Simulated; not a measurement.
# Simulated STM of 2 layers of LiCl on Cu(100), part 2 of 3

Wanted: filled- and empty-state images of 2 layers of LiCl on Cu(100).

Plane-wave DFT, PBE-D3(BJ), built-in PAW (the session's first sound run).

So far. Step 2 (Relaxation): The work function of the upper face is 3.52 eV.

### Step 3. Band densities for the images

This step: plane-wave DFT, PBE-D3(BJ), built-in PAW; Tersoff-Hamann images.

In the Tersoff-Hamann model the current follows the density of the states between the Fermi level and the bias, at the tip's place. That density is a faint tail, so the mesh is dense, empty bands are added and converged tightly, and narrow windows give the spectrum.

Contents of input.yaml:

```yaml
crystal:
  lattice:
    - [3.63452886, 0.0, 0.0]
    - [0.0, 3.63452886, 0.0]
    - [0.0, 0.0, 27.585]
  atoms:
    - { symbol: Cu, position: [0.0, 0.5, 0.3081384811] }
    - { symbol: Cu, position: [0.5, 0.0, 0.3081384811] }
    - { symbol: Cu, position: [0.0, 0.0, 0.3735725938] }
    - { symbol: Cu, position: [0.5, 0.5, 0.3735725938] }
    - { symbol: Cu, position: [0.0, 0.5, 0.4374575372] }
    - { symbol: Cu, position: [0.5, 0.0, 0.4374575372] }
    - { symbol: Cu, position: [0.0, 0.0, 0.497484793] }
    - { symbol: Cu, position: [0.5, 0.5, 0.5019697981] }
    - { symbol: Cl, position: [0.5, 0.5, 0.596811638] }
    - { symbol: Li, position: [0.0, 0.0, 0.6002739043] }
    - { symbol: Cl, position: [0.0, 0.0, 0.6904141468] }
    - { symbol: Li, position: [0.5, 0.5, 0.6834634941] }
kpoints:
  mp_grid: { grid: [16, 16, 1] }
hamiltonian:
  xc: pbe
  dispersion: d3bj
scf:
  occupations: { method: fermi_dirac, width: 0.05 }
  convergence: { dr2_threshold: 1.0e-09 }
  n_extra_bands: 25
efield:
  axis: 3
  dipole_correction: true
  ramp_position: 0.97
  ramp_width: 0.06
output:
  band_densities:
    - { e_range: [-0.2, 0] }
    - { e_range: [-0.7, 0] }
    - { e_range: [-1.5, 0] }
    - { e_range: [0, 0.2] }
    - { e_range: [0, 0.7] }
    - { e_range: [0, 1.5] }
    - { e_range: [-2.0, -1.8] }
    - { e_range: [-1.8, -1.6] }
    - { e_range: [-1.6, -1.4] }
    - { e_range: [-1.4, -1.2] }
    - { e_range: [-1.2, -1.0] }
    - { e_range: [-1.0, -0.8] }
    - { e_range: [-0.8, -0.6] }
    - { e_range: [-0.6, -0.4] }
    - { e_range: [-0.4, -0.2] }
    - { e_range: [0.2, 0.4] }
    - { e_range: [0.4, 0.6] }
    - { e_range: [0.6, 0.8] }
    - { e_range: [0.8, 1.0] }
    - { e_range: [1.0, 1.2] }
    - { e_range: [1.2, 1.4] }
    - { e_range: [1.4, 1.6] }
    - { e_range: [1.6, 1.8] }
    - { e_range: [1.8, 2.0] }
  band_residual_tolerance: 0.0001
  dos: { projected: true, e_range: [-5, 4] }
  write_potential: true
  write_density: true
  volumetric_format: npy
```

On the command line:

```
dft run input.yaml --threads 4 --pin off --max-ram 6144MiB --backend cpu --events-out ev --progress --plain --runs-dir out
```

Numbers of over 12 decimals in the logs are rounded to 6 here.

The program printed:

```text
[...]
Crystal: 12 atoms, lattice volume = 364.392 Å³
Basis set: ecut = 420 eV, 7077 PW (Γ)
Bands: 111, of which v1, the nominal top of the filled ones, is band 86 counted from 1 (85 counted from 0)
Symmetry: 8 space group operations
[...]
k-points: 45 of 256
[...]
SCF iter   1: F=—  HF=-55578.706569 eV  |F-HF|=—  |Δ(HF+E_count)|=         —  Δρ=1.34e-3  dr2=1.81e-2  ethr=1.77e-3  p=0.056 e·Å  D=2.77e-2 V/Å  ΔV_dip=-0.77 eV  dr2_dipole=8.90e-5  V_vac-E_F(+/−)=3.69/4.45 eV  ⟨swp⟩=6.8  Hψ=21094  notcnv=0  defer=525
[...]
SCF iter  14: F=-55578.713854 eV  HF=-55578.713854 eV  |F-HF|=5.38e-10  |Δ(HF+E_count)|=   2.35e-9  Δρ=3.04e-7  dr2=3.31e-10  ethr=1.00e-12  p=0.070 e·Å  D=3.48e-2 V/Å  ΔV_dip=-0.96 eV  dr2_dipole=2.78e-11  V_vac-E_F(+/−)=3.52/4.48 eV  ⟨swp⟩=4.2  Hψ=12433  notcnv=0
SCF 1 converged in 14 iterations: F = -55578.713854 eV  dr2 = 3.31e-10
[...]
WARN: The output density's exchange-correlation potential varies sharply where the density is thin. Do not read a vacuum level from v_tot or v_xc, or from such a field of the output density. On a cell that repeats whose density bears no net charge and no dipole along the vacuum's axis use v_es (v_loc + v_h of the components); under efield.dipole_correction with no amplitude use v_es + v_field, which holds any externa [...]
SCF converged after 14 iterations
Free energy (F): -55578.713854 eV
[...]
Internal energy: -55578.690316 eV  (E = F + TS)
E sigma→0 (E₀):  -55578.702085 eV
Entropy (-TS):   -0.023538 eV (-1.962 meV/atom)
Fermi energy:    3.127274 eV
Dipole field:    D = 0.034829 V/Å  (p = 0.070138 e·Å, saw-weighted, corrected)
Work function:   Φ+ = 3.5185 eV   Φ− = 4.4793 eV
[...]
--- Band table (eV; the first three rows and the last of 45) ---
  k-point 0: bands = [... 82 lower, 1.6903, 1.8763, 2.0618, 3.0444, 4.6147, 5.3788, 5.3788, 5.6407, ... 21 higher]
  k-point 1: bands = [... 82 lower, 1.6902, 1.8477, 2.0281, 3.1165, 4.7013, 5.0585, 5.4842, 5.6809, ... 21 higher]
  k-point 2: bands = [... 82 lower, 1.7187, 1.7770, 1.9417, 3.3110, 4.3181, 4.9446, 5.7806, 5.7843, ... 21 higher]
  k-point 44: bands = [... 82 lower, 2.5956, 2.7657, 2.7657, 2.7924, 2.9275, 2.9275, 3.0717, 3.0731, ... 21 higher]
--- Band densities, each state counted as filled ---
  window                                       electrons  max residual (eV)  cut levels
  e_range: [-0.2, 0]                            0.648438             3.0e-6           0
  e_range: [-0.7, 0]                            1.914062             3.0e-6           0
  e_range: [-1.5, 0]                            7.726562             3.0e-6           0
  e_range: [0, 0.2]                             0.421875             4.8e-5           0
  e_range: [0, 0.7]                             1.906250             4.9e-5           0
  e_range: [0, 1.5]                             3.820312             4.9e-5           0
  e_range: [-2, -1.8]                           6.773438             1.9e-6           0
  e_range: [-1.8, -1.6]                         8.554688             1.8e-6           0
  e_range: [-1.6, -1.4]                         6.179688             2.0e-6           0
  e_range: [-1.4, -1.2]                         1.351562             2.3e-6           0
  e_range: [-1.2, -1]                           0.820312             2.2e-6           0
  e_range: [-1, -0.8]                           0.531250             2.5e-6           0
  e_range: [-0.8, -0.6]                         0.593750             2.3e-6           0
  e_range: [-0.6, -0.4]                         0.601562             2.2e-6           0
  e_range: [-0.4, -0.2]                         0.445312             2.1e-6           0
  e_range: [0.2, 0.4]                           0.562500             4.8e-5           0
  e_range: [0.4, 0.6]                           0.640625             4.9e-5           0
  e_range: [0.6, 0.8]                           0.437500             2.7e-5           0
  e_range: [0.8, 1]                             0.468750             3.7e-5           0
  e_range: [1, 1.2]                             0.593750             3.1e-5           0
  e_range: [1.2, 1.4]                           0.312500             3.2e-5           0
  e_range: [1.4, 1.6]                           0.601562             3.0e-5           0
  e_range: [1.6, 1.8]                           0.343750             2.8e-5           0
  e_range: [1.8, 2]                             0.531250             2.8e-5           0
```

Run time: 73 s. Hardware: 4 threads of AMD EPYC 7B13 (Zen 3), shared host; peak memory 2.4 GiB; 4.7 min of CPU time.

In the SCF lines HF is the Harris–Foulkes energy and dr2 the Hartree energy of the density residual, in eV; the loop may stop once dr2 is under the threshold and the program's other checks hold. Hψ counts applications of the Hamiltonian.

This step gave:

| Item | Value |
| --- | --- |
| energy at zero smearing | -55578.7021 eV |
| work function, lower face | 4.479 eV |
| dipole along the normal | 0.07014 e·Å |
| decay constant at -0.2 V | 0.9850 Å⁻¹ |
| decay constant at -0.7 V | 1.028 Å⁻¹ |
| decay constant at -1.5 V | 1.085 Å⁻¹ |
| decay constant at +0.2 V | 0.9345 Å⁻¹ |
| decay constant at +0.7 V | 0.9646 Å⁻¹ |
| decay constant at +1.5 V | 0.8292 Å⁻¹ |
| step between the vacuum levels | -0.9607 eV |

Tip height over the top atom over a1 and a2. Constant current at the density 1.779e-06 e/Å^3, sample bias +0.7 V.

Values in Å, 12 rows by 16 columns, each cell a mean:
```
3.16 3.15 3.13 3.10 3.07 3.03 2.99 2.96 2.96 2.97 3.00 3.04 3.08 3.11 3.14 3.15
3.13 3.13 3.11 3.08 3.04 3.00 2.97 2.94 2.94 2.95 2.98 3.02 3.06 3.09 3.12 3.13
3.09 3.09 3.07 3.04 3.01 2.97 2.93 2.91 2.90 2.91 2.94 2.98 3.02 3.05 3.08 3.09
3.04 3.03 3.02 2.99 2.96 2.92 2.89 2.86 2.85 2.87 2.90 2.93 2.97 3.00 3.02 3.04
2.99 2.99 2.97 2.94 2.91 2.87 2.84 2.82 2.81 2.83 2.85 2.89 2.92 2.95 2.98 2.99
2.96 2.96 2.94 2.92 2.88 2.85 2.82 2.80 2.79 2.80 2.83 2.86 2.90 2.93 2.95 2.96
2.97 2.97 2.95 2.92 2.89 2.86 2.83 2.80 2.80 2.81 2.84 2.87 2.90 2.93 2.96 2.97
3.01 3.01 2.99 2.96 2.93 2.89 2.86 2.84 2.83 2.85 2.87 2.91 2.94 2.97 3.00 3.01
3.07 3.06 3.04 3.01 2.98 2.94 2.91 2.88 2.88 2.89 2.92 2.96 2.99 3.02 3.05 3.06
3.11 3.11 3.09 3.06 3.03 2.99 2.95 2.92 2.92 2.93 2.96 3.00 3.04 3.07 3.10 3.11
3.15 3.14 3.12 3.09 3.06 3.02 2.98 2.96 2.95 2.96 2.99 3.03 3.07 3.10 3.13 3.14
3.16 3.16 3.14 3.11 3.07 3.03 3.00 2.97 2.96 2.98 3.01 3.05 3.09 3.12 3.15 3.16
```
Columns: a1 from 0 to 0.96; rows upwards: a2 from 0 to 0.96.

Tip height over the top atom over a1 and a2. Constant current at the density 7.976e-07 e/Å^3, sample bias -0.2 V.

Ten even steps from '0' (2.94 Å) to '9' (3.08 Å):
```
9999877654333333456778999
9998876554332233455678899
9988776544322223445677889
8887766543322223345667788
7777665443222222344566777
7766654432211112234456667
6655544322111111223445556
5554443221110011122344455
4444332211000000112233444
3333322110000000011223333
3332221110000000011122233
3322221100000000001122223
3322221100000000001122223
3332221110000000011122233
3333322110000000011223333
4444332211000000112233444
5554443221110011122344455
6655544322111111223445556
7766654432211112234456667
7777665443222222344566777
8887766543322223345667788
9988776544322223445677889
9998876554332233455678899
9999877654333333456778999
9999877654333333456778999
```
Columns: a1 from 0 to 0.96; rows upwards: a2 from 0 to 0.96.

Tip height over the top atom over a1 and a2. Constant current at the density 1.833e-08 e/Å^3, sample bias -0.7 V.

Ten even steps from '0' (4.993 Å) to '9' (5.013 Å):
```
9998765544222222445567899
9988665543222222345566889
8887655443221122344556788
7766655432211112234556667
6665554422111111224455566
5555544221100001122445555
5554442211000000112244455
4444322110000000011223444
4433221100000000001122334
3222211000000000000112222
2222110000000000000011222
2221110000000000000011122
2221110000000000000011122
2222110000000000000011222
3222211000000000000112222
4433221100000000001122334
4444322110000000011223444
5554442211000000112244455
5555544221100001122445555
6665554422111111224455566
7766655432211112234556667
8887655443221122344556788
9988665543222222345566889
9998765544222222445567899
9998765544322223445567899
```
Columns: a1 from 0 to 0.96; rows upwards: a2 from 0 to 0.96.

Tip height over the top atom over a1 and a2. Constant current at the density 1.764e-06 e/Å^3, sample bias -1.5 V.

Ten even steps from '_' (2.90 Å) to '@' (3.12 Å):
```
@@@@@@@@%%####**++==----::::----==++**####%%@@@@@@
@@@@@@%%%%##****++==----::::----==++****##%%%%@@@@
@@@@%%%%%%##**++====--::::::::--====++**##%%%%%%@@
%%%%%%%%##****++==----::::::::----==++****##%%%%%%
%%######****++====--::::::::::::--====++****######
####******++====--::::........::::--====++******##
******++++====--::::............::::--====++++****
++++++======--::::......____......::::--======++++
========----::::......________......::::----======
----------::::......____________......::::--------
------::::::......________________......::::::----
::::::::::::....____________________....::::::::::
::::::::::::....____________________....::::::::::
------::::::......________________......::::::----
----------::::......____________......::::--------
========----::::......________......::::----======
++++++======--::::......____......::::--======++++
******++++====--::::............::::--====++++****
####******++====--::::........::::--====++******##
%%######****++====--::::::::::::--====++****######
%%%%%%%%##****++==----::::::::----==++****##%%%%%%
@@@@%%%%%%##**++====--::::::::--====++**##%%%%%%@@
@@@@@@%%%%##****++==----::::----==++****##%%%%@@@@
@@@@@@@@%%####**++==----::::----==++**####%%@@@@@@
@@@@@@@@%%%%##**++==----::::----==++**##%%%%@@@@@@
```
Columns: a1 from 0 to 0.96; rows upwards: a2 from 0 to 0.96.

Density over a1 and a2. Constant height 5 Å over the top atom, sample bias +1.5 V.

Ten even steps from '0' (2.58 × 1e-7 e/Å³) to '9' (2.69 × 1e-7 e/Å³):
```
9998766544332233445667899
9988765543322223345567889
8887765443322223344567788
7777655433222222334556777
6666554432211112234455666
6655544322111111223445556
5554443221110011122344455
4444332211000000112233444
4433322110000000011223334
3333221100000000001122333
3322211100000000001112223
2222211000000000000112222
2222211000000000000112222
3322211100000000001112223
3333221100000000001122333
4433322110000000011223334
4444332211000000112233444
5554443221110011122344455
6655544322111111223445556
6666554432211112234455666
7777655433222222334556777
8887765443322223344567788
9988765543322223345567889
9998766544332233445667899
9998766544332233445667899
```
Columns: a1 from 0 to 0.96; rows upwards: a2 from 0 to 0.96.

Local density of states 4 A over the top atom against energy, zero at the Fermi level; values in e/(Å³ eV):

```tsv
energy (eV)	mean over the cell	over Cl (atom 11)	over Li (atom 12)
-1.90	1.6e-7	2.0e-7	1.3e-7
-1.70	1.3e-7	1.7e-7	9.8e-8
-1.50	1.4e-7	1.7e-7	1.1e-7
-1.30	8.8e-8	1.2e-7	6.5e-8
-1.10	3.3e-8	5.1e-8	2.3e-8
-0.90	3.5e-8	2.6e-8	4.4e-8
-0.70	3.4e-8	5.6e-8	1.7e-8
-0.50	9.8e-8	8.6e-8	1.1e-7
-0.30	4.4e-8	6.7e-8	2.5e-8
-0.10	5.7e-7	6.0e-7	5.4e-7
0.10	5.0e-7	5.7e-7	4.4e-7
0.30	3.7e-7	4.7e-7	2.8e-7
0.50	4.5e-7	5.2e-7	3.9e-7
0.70	1.0e-7	1.1e-7	9.9e-8
0.90	2.2e-7	2.5e-7	2.0e-7
1.10	2.5e-7	3.0e-7	2.2e-7
1.30	1.3e-6	1.2e-6	1.4e-6
1.50	1.4e-5	1.4e-5	1.3e-5
1.70	8.5e-6	8.8e-6	8.3e-6
1.90	2.0e-5	2.0e-5	2.0e-5
```

States from 0 to 0.7 eV. Table of planar mean of the window's density by height over the top atom:

```tsv
height over the top atom (Å)	planar mean of the window's density (e/Å³)
1.50	2.7e-5
1.75	1.7e-5
2.00	1.1e-5
2.25	7.0e-6
2.50	4.5e-6
2.75	2.8e-6
3.00	1.8e-6
3.25	1.1e-6
3.50	6.9e-7
3.75	4.3e-7
4.00	2.6e-7
4.25	1.6e-7
4.50	1.0e-7
4.75	6.1e-8
5.00	3.8e-8
5.25	2.3e-8
5.50	1.4e-8
5.75	8.3e-9
6.00	4.9e-9
6.25	2.8e-9
6.50	1.5e-9
6.75	7.9e-10
7.00	3.8e-10
```

Projected DOS per atom over height of the atomic layer and energy from the Fermi level. Layers: Cu2 Cu2 Cu2 Cu2 LiCl LiCl from below.

Values in states/eV, 22 rows by 6 columns, each cell a mean:
```
0.24 0.13 0.09 0.12 0.05 0.23
0.30 0.12 0.11 0.16 0.07 0.20
0.04 0.05 0.06 0.07 0.05 0.20
0.10 0.10 0.11 0.12 0.10 0.14
0.13 0.16 0.15 0.17 0.10 0.01
0.08 0.09 0.10 0.07 0.05 0.01
0.20 0.23 0.23 0.17 0.05 0.00
0.19 0.21 0.20 0.17 0.04 0.00
0.19 0.21 0.20 0.18 0.03 0.00
0.33 0.28 0.30 0.30 0.05 0.00
0.25 0.20 0.20 0.22 0.02 0.00
0.41 0.33 0.31 0.37 0.03 0.00
0.76 0.40 0.39 0.59 0.04 0.00
5.47 3.48 3.28 3.63 0.07 0.01
5.21 3.12 3.29 5.18 0.08 0.01
4.82 3.20 2.53 4.45 0.07 0.01
3.31 3.26 3.58 3.94 0.05 0.00
2.04 3.01 2.80 2.10 0.03 0.01
1.49 2.30 2.03 1.81 0.14 0.64
0.99 2.80 2.91 1.43 0.98 2.28
0.61 1.61 2.01 1.05 1.10 1.43
0.40 0.98 1.17 0.49 0.93 1.24
```
Columns: height of the atomic layer (Å) from 8.5 to 18.9 (not evenly spaced); rows upwards: energy from the Fermi level (eV) from -4.97 to 3.92.

Band density in the ca plane at fractional y = 0.000, with atoms of Cu and Li and Cl within 0.2 Å of it.

Values in units of 1e-2 Å⁻³, 5 rows by 16 columns, each cell a mean:
```
0.3 0.4 0.4 2.4 0.4 0.2 1.5 0.8 0.3 0.0 0.0 0.0 0.0 0.0 0.0 0.0
0.4 1.2 0.3 0.3 0.6 1.3 0.4 0.4 0.1 0.0 0.0 0.0 0.0 0.0 0.0 0.0
0.5 4.9 0.4 0.3 1.9 5.8 0.3 0.3 0.1 0.0 0.0 0.0 0.0 0.0 0.0 0.0
0.3 0.6 0.3 0.4 0.4 0.6 0.4 0.5 0.2 0.0 0.0 0.0 0.0 0.0 0.0 0.0
0.3 0.4 0.4 4.4 0.5 0.2 2.7 1.1 0.3 0.0 0.0 0.0 0.0 0.0 0.0 0.0
```
Columns run along c (16.0 Å, from fractional 0.26 to 0.84 of the cell), rows up along a (3.6 Å). Atoms in or near the plane, at fractional coordinates: Cu at (0.31, 0.50), Cu at (0.37, 0.00), Cu at (0.44, 0.50), Cu at (0.50, 0.00), Li at (0.60, 0.00), Cl at (0.69, 0.00).

Band density in the ca plane at fractional y = 0.000, with atoms of Cu and Li and Cl within 0.2 Å of it.

Values in Å⁻³, 5 rows by 16 columns, each cell a mean:
```
0.01 0.05 0.05 0.01 0.01 0.07 0.01 0.00 0.00 0.00 0.00 0.00 0.00 0.00 0.00 0.00
0.04 0.01 0.01 0.04 0.02 0.01 0.01 0.00 0.00 0.00 0.00 0.00 0.00 0.00 0.00 0.00
0.16 0.01 0.01 0.19 0.04 0.01 0.01 0.00 0.00 0.00 0.00 0.00 0.00 0.00 0.00 0.00
0.02 0.01 0.01 0.02 0.01 0.01 0.01 0.00 0.00 0.00 0.00 0.00 0.00 0.00 0.00 0.00
0.01 0.08 0.09 0.01 0.01 0.12 0.02 0.00 0.00 0.00 0.00 0.00 0.00 0.00 0.00 0.00
```
Columns run along c (16.0 Å, from fractional 0.31 to 0.89 of the cell), rows up along a (3.6 Å). Atoms in or near the plane, at fractional coordinates: Cu at (0.37, 0.00), Cu at (0.44, 0.50), Cu at (0.50, 0.00), Li at (0.60, 0.00), Cl at (0.69, 0.00).

Band density in the ca plane at fractional y = 0.000, with atoms of Cu and Li and Cl within 0.2 Å of it.

Values in Å⁻³, 5 rows by 16 columns, each cell a mean:
```
0.0 0.3 0.3 0.0 0.0 0.4 0.0 0.0 0.0 0.0 0.0 0.0 0.0 0.0 0.0 0.0
0.3 0.0 0.0 0.2 0.1 0.0 0.0 0.0 0.0 0.0 0.0 0.0 0.0 0.0 0.0 0.0
1.3 0.0 0.0 0.9 0.2 0.0 0.0 0.0 0.0 0.0 0.0 0.0 0.0 0.0 0.0 0.0
0.1 0.0 0.0 0.1 0.0 0.0 0.0 0.0 0.0 0.0 0.0 0.0 0.0 0.0 0.0 0.0
0.0 0.5 0.5 0.0 0.0 0.8 0.0 0.0 0.0 0.0 0.0 0.0 0.0 0.0 0.0 0.0
```
Columns run along c (16.0 Å, from fractional 0.31 to 0.89 of the cell), rows up along a (3.6 Å). Atoms in or near the plane, at fractional coordinates: Cu at (0.37, 0.00), Cu at (0.44, 0.50), Cu at (0.50, 0.00), Li at (0.60, 0.00), Cl at (0.69, 0.00).

By hand: a state at energy E under a flat barrier decays with κ = 0.512 √(barrier in eV) Å⁻¹. For the window at +0.2 V the mean barrier is 3.52 − (+0.10) = 3.42 eV, so κ = 0.95 Å⁻¹ for states at the zone centre; the fit gives 0.93 Å⁻¹. The two agree.

Over the biases and setpoints the corrugation runs from 0.018 to 0.38 Å.

(Continued in part 3 of 3.)

[Logs are printed without paths, hosts, clocks, repeated set-up lines and the standing remarks that a program may print on its own settings, such as how far it seeks lower states.]

[Hosts, paths, dates, database ids (printed as entryN), source tags and the programs' standing remarks are cut or masked in the printed files.]
